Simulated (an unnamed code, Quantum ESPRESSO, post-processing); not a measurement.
# Thickness dependence of 2H-MoSe2, part 5 of 8

Wanted: polarisability and band edges of 2H-MoSe2, layer by layer.

Quantum ESPRESSO 7.5; plane-wave DFT, PBEsol, GBRV ultrasoft pseudopotentials; geometry by the unnamed code with PAW datasets.

So far. Step 7 (Band structure, 1 layer: no field): Along this path the valence top lies at K and the conduction bottom at K. Step 13 (Potential by pp.x, 2 layers): The slope in the vacuum is 0.100 eV/Å for an applied 0.10 V/Å, as it should be.

## 14. Band structure, 2 layers: no field

File n2.f0.bands.in:

```
&control
  prefix = 'n2.f0.bands'
  outdir = './out'
  pseudo_dir = './pseudo'
  calculation = 'bands'
  tefield = .true.
  dipfield = .true.
/
&system
  ibrav = 0
  nat = 6
  ntyp = 2
  ecutwfc = 40
  ecutrho = 200
  occupations = 'smearing'
  smearing = 'fd'
  degauss = 0.004
  edir = 3
  emaxpos = 0.97
  eopreg = 0.04
  eamp = 0.0
  nbnd = 30
/
&electrons
  conv_thr = 1e-07
  mixing_beta = 0.4
  electron_maxstep = 120
  mixing_mode = 'local-TF'
/
ATOMIC_SPECIES
  Se  78.9710  se_pbesol_v1.uspp.F.UPF
  Mo  95.9500  mo_pbesol_v1.uspp.F.UPF
CELL_PARAMETERS angstrom
  3.27911517299603 0.00000000000000 0.00000000000000
  -1.63955758649802 2.83979704174957 0.00000000000000
  0.00000000000000 0.00000000000000 27.36212734710000
ATOMIC_POSITIONS crystal
  Se  0.333333333333 0.666666666667 0.322513137846
  Mo  -0.000000000000 -0.000000000000 0.383725336426
  Se  0.333333333333 0.666666666667 0.444937272683
  Se  0.000000000000 -0.000000000000 0.555062718234
  Mo  0.333333333333 0.666666666667 0.616274685888
  Se  -0.000000000000 -0.000000000000 0.677486848922
K_POINTS crystal_b
4
  0.0000000000 0.0000000000 0.0000000000 12
  0.5000000000 0.0000000000 0.0000000000 12
  0.3333333333 0.3333333333 0.0000000000 12
  0.0000000000 0.0000000000 0.0000000000 1
```

On the command line:

```sh
> cp -r out/n2.f0.save out/n2.f0.bands.save
> cp out/n2.f0.xml out/n2.f0.bands.xml
> OMP_NUM_THREADS=1 mpirun -n 4 pw.x -nk 4 -in n2.f0.bands.in > n2.f0.bands.out
```

The program printed:

```text
[banner, memory and clock lines left out]
Program PWSCF v.7.5 starts

          URL

     Presently no symmetry can be used with electric field

     Atomic positions and unit cell read from directory:
     ./out/n2.f0.bands.save/

     G-vector sticks info

     bravais-lattice index     =            0
     lattice parameter (alat)  =       6.1966  a.u.
     unit-cell volume          =    1719.4535 (a.u.)^3
     number of atoms/cell      =            6
     number of atomic types    =            2
     number of electrons       =        52.00
     number of Kohn-Sham states=           30
     kinetic-energy cutoff     =      40.0000  Ry
     charge density cutoff     =     200.0000  Ry
     Exchange-correlation= SLA  PW   PSX  PSC
                           (   1   4  10   8   0   0   0)

     celldm(1)=   6.196630  celldm(2)=   0.000000  celldm(3)=   0.000000
     celldm(4)=   0.000000  celldm(5)=   0.000000  celldm(6)=   0.000000

     crystal axes: (cart. coord. in units of alat)
               a(1) = (   1.000000   0.000000   0.000000 )
               a(2) = (  -0.500000   0.866025   0.000000 )
               a(3) = (   0.000000   0.000000   8.344363 )

     reciprocal axes: (cart. coord. in units 2 pi/alat)
               b(1) = (  1.000000  0.577350 -0.000000 )
               b(2) = (  0.000000  1.154701  0.000000 )
               b(3) = (  0.000000 -0.000000  0.119841 )

     PseudoPot. # 1 for Se read from file:
     ./pseudo/se_pbesol_v1.uspp.F.UPF
     Pseudo is Ultrasoft + core correction, Zval =  6.0
     Generated by new atomic code, or converted to UPF format
     Using radial grid of  877 points,  6 beta functions with:
                l(1) =   0
                l(2) =   0
                l(3) =   1
                l(4) =   1
                l(5) =   2
                l(6) =   2
     Q(r) pseudized with  8 coefficients,  rinner =    1.300   1.300   1.300
                                                       1.300   1.300

     PseudoPot. # 2 for Mo read from file:
     ./pseudo/mo_pbesol_v1.uspp.F.UPF
     Pseudo is Ultrasoft + core correction, Zval = 14.0
     Generated by new atomic code, or converted to UPF format
     Using radial grid of  889 points,  6 beta functions with:
                l(1) =   0
                l(2) =   0
                l(3) =   1
                l(4) =   1
                l(5) =   2
                l(6) =   2
     Q(r) pseudized with  6 coefficients,  rinner =    1.000   1.000   1.000
                                                       1.000   1.000

     atomic species   valence    mass     pseudopotential
     Se                6.00    78.97100     Se( 1.00)
     Mo               14.00    95.95000     Mo( 1.00)

     No symmetry found

   Cartesian axes

     site n.     atom                  positions (alat units)
         1        Se     tau(   1) = (  -0.0000000   0.5773503   2.6911667  )
         2        Mo     tau(   2) = (   0.0000000   0.0000000   3.2019435  )
         3        Se     tau(   3) = (  -0.0000000   0.5773503   3.7127181  )
         4        Se     tau(   4) = (   0.0000000   0.0000000   4.6316448  )
         5        Mo     tau(   5) = (  -0.0000000   0.5773503   5.1424197  )
         6        Se     tau(   6) = (   0.0000000   0.0000000   5.6531962  )

     number of k points=    37  Fermi-Dirac smearing, width (Ry)=  0.0040
                       cart. coord. in units 2pi/alat
        k(    1) = (   0.0000000   0.0000000   0.0000000), wk =   0.0540541
        k(    2) = (   0.0416667   0.0240563   0.0000000), wk =   0.0540541
        k(    3) = (   0.0833333   0.0481125   0.0000000), wk =   0.0540541
        k(    4) = (   0.1250000   0.0721688   0.0000000), wk =   0.0540541
        k(    5) = (   0.1666667   0.0962250   0.0000000), wk =   0.0540541
        k(    6) = (   0.2083333   0.1202813   0.0000000), wk =   0.0540541
        k(    7) = (   0.2500000   0.1443376   0.0000000), wk =   0.0540541
        k(    8) = (   0.2916667   0.1683938   0.0000000), wk =   0.0540541
        k(    9) = (   0.3333333   0.1924501   0.0000000), wk =   0.0540541
        k(   10) = (   0.3750000   0.2165064   0.0000000), wk =   0.0540541
        k(   11) = (   0.4166667   0.2405626   0.0000000), wk =   0.0540541
        k(   12) = (   0.4583333   0.2646189   0.0000000), wk =   0.0540541
        k(   13) = (   0.5000000   0.2886751   0.0000000), wk =   0.0540541
        k(   14) = (   0.4861111   0.3127314   0.0000000), wk =   0.0540541
        k(   15) = (   0.4722222   0.3367877   0.0000000), wk =   0.0540541
        k(   16) = (   0.4583333   0.3608439   0.0000000), wk =   0.0540541
        k(   17) = (   0.4444444   0.3849002   0.0000000), wk =   0.0540541
        k(   18) = (   0.4305556   0.4089564   0.0000000), wk =   0.0540541
        k(   19) = (   0.4166667   0.4330127   0.0000000), wk =   0.0540541
        k(   20) = (   0.4027778   0.4570690   0.0000000), wk =   0.0540541
        k(   21) = (   0.3888889   0.4811252   0.0000000), wk =   0.0540541
        k(   22) = (   0.3750000   0.5051815   0.0000000), wk =   0.0540541
        k(   23) = (   0.3611111   0.5292377   0.0000000), wk =   0.0540541
        k(   24) = (   0.3472222   0.5532940   0.0000000), wk =   0.0540541
        k(   25) = (   0.3333333   0.5773503   0.0000000), wk =   0.0540541
        k(   26) = (   0.3055556   0.5292377   0.0000000), wk =   0.0540541
        k(   27) = (   0.2777778   0.4811252   0.0000000), wk =   0.0540541
        k(   28) = (   0.2500000   0.4330127   0.0000000), wk =   0.0540541
        k(   29) = (   0.2222222   0.3849002   0.0000000), wk =   0.0540541
        k(   30) = (   0.1944444   0.3367877   0.0000000), wk =   0.0540541
        k(   31) = (   0.1666667   0.2886751   0.0000000), wk =   0.0540541
        k(   32) = (   0.1388889   0.2405626   0.0000000), wk =   0.0540541
        k(   33) = (   0.1111111   0.1924501   0.0000000), wk =   0.0540541
        k(   34) = (   0.0833333   0.1443376   0.0000000), wk =   0.0540541
        k(   35) = (   0.0555556   0.0962250   0.0000000), wk =   0.0540541
        k(   36) = (   0.0277778   0.0481125   0.0000000), wk =   0.0540541
        k(   37) = (   0.0000000   0.0000000   0.0000000), wk =   0.0540541

     Dense  grid:    81821 G-vectors     FFT dimensions: (  27,  27, 240)

     Smooth grid:    58793 G-vectors     FFT dimensions: (  25,  25, 216)

     The potential is recalculated from file :
     ./out/n2.f0.bands.save/charge-density

     negative rho (up, down):  3.590E-03 0.000E+00

     Adding external electric field

     Computed dipole along edir(3) :
        Dipole                0.0000 Ry au,          0.0000 Debye
        Dipole field          0.0000 Ry au,

[...]
1.4025   1.5299   3.9770   3.9940   4.2817   4.4870

          k = 0.4722 0.3368 0.0000 (  7364 PWs)   bands (ev):

   -58.7092 -58.7091 -32.9926 -32.9925 -32.8674 -32.8673 -32.7894 -32.7893
   -10.5163 -10.4240 -10.3287 -10.2759  -3.8698  -3.6680  -3.0190  -2.8984
    -2.0528  -1.6727  -0.8288  -0.8157  -0.0858   0.1255   0.8329   0.9557
     1.4939   1.6100   3.9850   3.9997   4.2932   4.5047

          k = 0.4583 0.3608 0.0000 (  7360 PWs)   bands (ev):

   -58.7090 -58.7089 -32.9894 -32.9893 -32.8668 -32.8667 -32.7958 -32.7957
   -10.4970 -10.4069 -10.3153 -10.2646  -3.8155  -3.6165  -3.0112  -2.9134
    -2.0383  -1.6633  -0.8946  -0.8581  -0.0898   0.1515   0.5584   0.7038
     1.5567   1.6727   3.9693   4.0221   4.3209   4.5339

          k = 0.4444 0.3849 0.0000 (  7362 PWs)   bands (ev):

   -58.7087 -58.7085 -32.9850 -32.9849 -32.8661 -32.8660 -32.8044 -32.8043
   -10.4710 -10.3841 -10.2974 -10.2496  -3.7404  -3.5456  -3.0031  -2.9355
    -2.0201  -1.6523  -0.9806  -0.8915  -0.1016   0.1655   0.2556   0.4221
     1.6005   1.7210   3.9452   4.0252   4.3762   4.5746

          k = 0.4306 0.4090 0.0000 (  7372 PWs)   bands (ev):

   -58.7083 -58.7082 -32.9794 -32.9793 -32.8653 -32.8652 -32.8149 -32.8148
   -10.4394 -10.3567 -10.2758 -10.2318  -3.6454  -3.4566  -2.9973  -2.9648
    -1.9998  -1.6418  -1.0610  -0.9258  -0.1579  -0.0251   0.0684   0.2160
     1.6359   1.7617   3.9110   3.9995   4.4592   4.6266

          k = 0.4167 0.4330 0.0000 (  7352 PWs)   bands (ev):

   -58.7079 -58.7078 -32.9728 -32.9727 -32.8644 -32.8643 -32.8270 -32.8269
   -10.4035 -10.3263 -10.2516 -10.2124  -3.5322  -3.3512  -3.0006  -2.9967
    -1.9787  -1.6341  -1.1270  -0.9642  -0.4207  -0.2327  -0.1026   0.1882
     1.6711   1.8011   3.8653   3.9485   4.5478   4.6889

          k = 0.4028 0.4571 0.0000 (  7334 PWs)   bands (ev):

   -58.7075 -58.7074 -32.9652 -32.9651 -32.8635 -32.8634 -32.8402 -32.8401
   -10.3651 -10.2948 -10.2261 -10.1926  -3.4035  -3.2317  -3.0399  -3.0035
    -1.9576  -1.6330  -1.1754  -1.0334  -0.6946  -0.5441  -0.1301   0.1594
     1.7114   1.8438   3.8087   3.8793   4.5320   4.7592

          k = 0.3889 0.4811 0.0000 (  7328 PWs)   bands (ev):

   -58.7071 -58.7070 -32.9568 -32.9567 -32.8626 -32.8625 -32.8540 -32.8539
   -10.3260 -10.2643 -10.2009 -10.1739  -3.2680  -3.1017  -3.0729  -3.0180
    -1.9372  -1.6490  -1.2156  -1.2017  -0.8444  -0.8265  -0.1538   0.1162
     1.7588   1.8915   3.7438   3.7994   4.4106   4.8304

          k = 0.3750 0.5052 0.0000 (  7318 PWs)   bands (ev):

   -58.7067 -58.7066 -32.9479 -32.9478 -32.8677 -32.8676 -32.8617 -32.8616
   -10.2884 -10.2376 -10.1777 -10.1578  -3.1836  -3.0412  -3.0398  -2.9652
    -1.9212  -1.7197  -1.3986  -1.2954  -1.0150  -0.8953  -0.1713   0.0604
     1.8111   1.9430   3.6766   3.7173   4.3046   4.8650

          k = 0.3611 0.5292 0.0000 (  7318 PWs)   bands (ev):

   -58.7064 -58.7063 -32.9390 -32.9389 -32.8805 -32.8804 -32.8611 -32.8610
   -10.2549 -10.2177 -10.1584 -10.1455  -3.1948  -3.0618  -2.9023  -2.8349
    -1.9226  -1.8915  -1.4942  -1.4404  -1.0591  -0.9251  -0.1760  -0.0033
     1.8620   1.9928   3.6160   3.6431   4.2305   4.8300

          k = 0.3472 0.5533 0.0000 (  7310 PWs)   bands (ev):

   -58.7062 -58.7061 -32.9312 -32.9311 -32.8909 -32.8908 -32.8606 -32.8605
   -10.2282 -10.2080 -10.1445 -10.1383  -3.2153  -3.0797  -2.7570  -2.7297
    -2.0830  -1.9564  -1.5375  -1.5279  -1.0384  -0.9575  -0.1615  -0.0679
     1.9009   2.0313   3.5738   3.5882   4.1887   4.8025

          k = 0.3333 0.5774 0.0000 (  7332 PWs)   bands (ev):

   -58.7062 -58.7061 -32.9276 -32.9275 -32.8954 -32.8952 -32.8605 -32.8604
   -10.2114 -10.2114 -10.1377 -10.1375  -3.2238  -3.0870  -2.6861  -2.6860
    -2.1741  -1.9851  -1.5489  -1.5489  -0.9979  -0.9979  -0.1243  -0.1242
     1.9161   2.0466   3.5629   3.5629   4.1758   4.7941

          k = 0.3056 0.5292 0.0000 (  7330 PWs)   bands (ev):

   -58.7065 -58.7064 -32.9366 -32.9365 -32.8821 -32.8820 -32.8612 -32.8611
   -10.2654 -10.2216 -10.1630 -10.1464  -3.1836  -3.0481  -2.8684  -2.8089
    -1.9043  -1.8582  -1.5992  -1.4342  -1.0937  -0.9177  -0.1663   0.0131
     1.8505   1.9782   3.6088   3.6596   4.2146   4.8120

          k = 0.2778 0.4811 0.0000 (  7320 PWs)   bands (ev):

   -58.7075 -58.7074 -32.9453 -32.9452 -32.8636 -32.8635 -32.8596 -32.8595
   -10.3887 -10.3069 -10.2324 -10.1871  -3.1133  -2.9776  -2.9620  -2.9092
    -1.6880  -1.6733  -1.4695  -1.2048  -1.1723  -0.8777  -0.0582   0.2073
     1.6918   1.8073   3.6942   3.8648   4.2889   4.7128

          k = 0.2500 0.4330 0.0000 (  7322 PWs)   bands (ev):

   -58.7094 -58.7093 -32.9446 -32.9445 -32.8678 -32.8677 -32.8361 -32.8360
   -10.5810 -10.4675 -10.3456 -10.2644  -3.1337  -2.9881  -2.7554  -2.6676
    -1.7599  -1.6151  -1.3044  -1.0047  -0.9380  -0.7433   0.1724   0.4238
     1.5250   1.6181   3.6507   4.0460   4.3308   4.5011

          k = 0.2222 0.3849 0.0000 (  7348 PWs)   bands (ev):

   -58.7120 -58.7119 -32.9330 -32.9329 -32.8738 -32.8737 -32.8134 -32.8133
   -10.8301 -10.6903 -10.4929 -10.3752  -3.0677  -2.8808  -2.4154  -2.3228
    -1.8356  -1.6213  -1.3468  -0.9592  -0.4787  -0.4108   0.4550   0.6331
     1.4014   1.4684   3.4717   4.0069   4.3053   4.3443

          k = 0.1944 0.3368 0.0000 (  7356 PWs)   bands (ev):

   -58.7153 -58.7152 -32.9110 -32.9109 -32.8813 -32.8812 -32.7923 -32.7922
   -11.1143 -10.9541 -10.6608 -10.5089  -2.9687  -2.6735  -2.0721  -1.9308
    -1.8162  -1.6477  -1.3185  -0.8984  -0.0563  -0.0549   0.7389   0.8107
     1.3138   1.3595   3.3308   3.8391   4.2301   4.3159

          k = 0.1667 0.2887 0.0000 (  7354 PWs)   bands (ev):

   -58.7190 -58.7189 -32.8898 -32.8897 -32.8807 -32.8806 -32.7735 -32.7734
   -11.4094 -11.2344 -10.8352 -10.6530  -2.9727  -2.4761  -1.8708  -1.7963
    -1.5720  -1.3429  -1.0949  -0.7566   0.2523   0.2688   0.9377   0.9902
     1.2442   1.2777   3.3416   3.8092   4.1784   4.2112

          k = 0.1389 0.2406 0.0000 (  7346 PWs)   bands (ev):

   -58.7229 -58.7228 -32.8988 -32.8987 -32.8451 -32.8449 -32.7573 -32.7572
   -11.6933 -11.5082 -11.0033 -10.7952  -3.1306  -2.4988  -1.5925  -1.5789
    -1.3614  -0.9082  -0.6440  -0.4772   0.3944   0.4007   1.0017   1.1726
     1.2550   1.3223   3.5062   3.9130   4.1445   4.2360

          k = 0.1111 0.1925 0.0000 (  7339 PWs)   bands (ev):

   -58.7267 -58.7266 -32.9075 -32.9074 -32.8078 -32.8077 -32.7440 -32.7439
   -11.9479 -11.7562 -11.1544 -10.9251  -3.3580  -2.6899  -1.2163  -1.2160
    -1.1432  -0.5523  -0.1401  -0.0596   0.3140   0.3295   1.0081   1.2579
     1.3603   1.5755   3.7857   4.0723   4.1685   4.4181

          k = 0.0833 0.1443 0.0000 (  7329 PWs)   bands (ev):

   -58.7300 -58.7299 -32.9152 -32.9151 -32.7732 -32.7731 -32.7336 -32.7335
   -12.1594 -11.9635 -11.2800 -11.0343  -3.5820  -2.9039  -0.9733  -0.8093
    -0.7820  -0.2198   0.1525   0.1703   0.3111   0.3587   0.9825   1.2695
     1.4476   1.8720   4.1665   4.2950   4.3127   4.5962

          k = 0.0556 0.0962 0.0000 (  7355 PWs)   bands (ev):

   -58.7327 -58.7326 -32.9212 -32.9211 -32.7451 -32.7450 -32.7263 -32.7261
   -12.3174 -12.1192 -11.3739 -11.1165  -3.7630  -3.0822  -0.7795  -0.4513
    -0.4340   0.0129   0.0256   0.1203   0.6329   0.6706   0.9472   1.1967
     1.4786   2.1026   4.5602   4.5731   4.6153   4.7322

          k = 0.0278 0.0481 0.0000 (  7393 PWs)   bands (ev):

   -58.7343 -58.7342 -32.9251 -32.9250 -32.7267 -32.7266 -32.7218 -32.7217
   -12.4149 -12.2156 -11.4318 -11.1675  -3.8793  -3.1981  -0.6389  -0.2036
    -0.1914  -0.0817  -0.0706   0.4515   0.8190   0.8514   0.9194   1.0410
     1.4762   2.2275   4.7935   4.8226   4.9197   4.9737

          k = 0.0000 0.0000 0.0000 (  7377 PWs)   bands (ev):

   -58.7349 -58.7348 -32.9264 -32.9263 -32.7204 -32.7204 -32.7203 -32.7203
   -12.4479 -12.2482 -11.4514 -11.1848  -3.9193  -3.2381  -0.5867  -0.1146
    -0.1146  -0.1040  -0.1040   0.6763   0.8781   0.8781   0.9091   0.9091
     1.4709   2.2632   4.8849   4.8849   4.9424   4.9424

     XML data file, pseudopotentials, collected wavefunctions

```

Numbers from this step:

| Quantity | Value |
| --- | --- |
| dipole along the normal | 0 e·Å |
| valence top, on the run's zero | 2.263 eV |
| conduction bottom, on the run's zero | 3.331 eV |
| gap by band count | 1.068 eV |

Band numbers count within the set of bands kept for display. The electronic bands at the labelled points (eV, zero at the highest filled level of the SCF mesh; v1 is the highest filled band, c1 the lowest empty one):

| point | v4 | v3 | v2 | v1 | c1 | c2 | c3 | c4 |
| --- | --- | --- | --- | --- | --- | --- | --- | --- |
| Γ | -1.35 | -1.35 | -0.79 | 0.00 | 2.62 | 2.62 | 2.68 | 2.68 |
| halfway | -1.59 | -1.46 | -1.15 | -1.07 | 1.39 | 1.78 | 1.94 | 2.10 |
| M | -1.06 | -1.00 | -0.95 | -0.79 | 1.70 | 1.73 | 2.02 | 2.22 |
| halfway | -2.37 | -2.07 | -0.59 | -0.46 | 1.60 | 1.69 | 2.28 | 2.43 |
| K | -2.39 | -2.39 | -0.35 | -0.22 | 1.30 | 1.30 | 1.91 | 2.53 |
| halfway | -1.33 | -1.27 | -1.02 | -0.99 | 1.08 | 1.55 | 1.92 | 1.95 |
| Γ | -1.35 | -1.35 | -0.79 | 0.00 | 2.62 | 2.62 | 2.68 | 2.68 |

Along this path the valence top lies at Γ and the conduction bottom between K and Γ.

## 15. Polarisability from the dipole between 0 and 0.1 V/A, 2 layers

Numbers from this step:

- polarisability a cell: 8.350 Å³
- sheet polarisability 4πα/A: 11.27 Å

The change of the potential energy, second field less first by z:

| z (Å) | change of the potential energy, second field less first (eV) |
| --- | --- |
| 0 | -0.402 |
| 1 | -0.704 |
| 2 | -0.604 |
| 3 | -0.504 |
| 4 | -0.404 |
| 5 | -0.304 |
| 6 | -0.205 |
| 7 | -0.113 |
| 8 | -0.0542 |
| 9 | -0.0399 |
| 10 | -0.0378 |
| 11 | -0.0330 |
| 12 | -0.0311 |
| 13 | -0.0202 |
| 14 | 0.0106 |
| 15 | 0.0289 |
| 16 | 0.0325 |
| 17 | 0.0364 |
| 18 | 0.0389 |
| 19 | 0.0461 |
| 20 | 0.0858 |
| 21 | 0.171 |
| 22 | 0.269 |
| 23 | 0.369 |
| 24 | 0.469 |
| 25 | 0.569 |
| 26 | 0.669 |
| 27 | 0.0944 |

(Part 5 of 8 ends here.)

[Logs are printed without paths, hosts, clocks, repeated set-up lines and the standing remarks that a program may print on its own settings, such as how far it seeks lower states.]

[Hosts, paths, dates, database ids (printed as entryN), source tags and the programs' standing remarks are cut or masked in the printed files.]

[Maps of the electrostatic potential energy from the unnamed code leave out the sawtooth potential of an applied field or a dipole correction, so their vacuum need not be flat; planar profiles and work functions include it.]
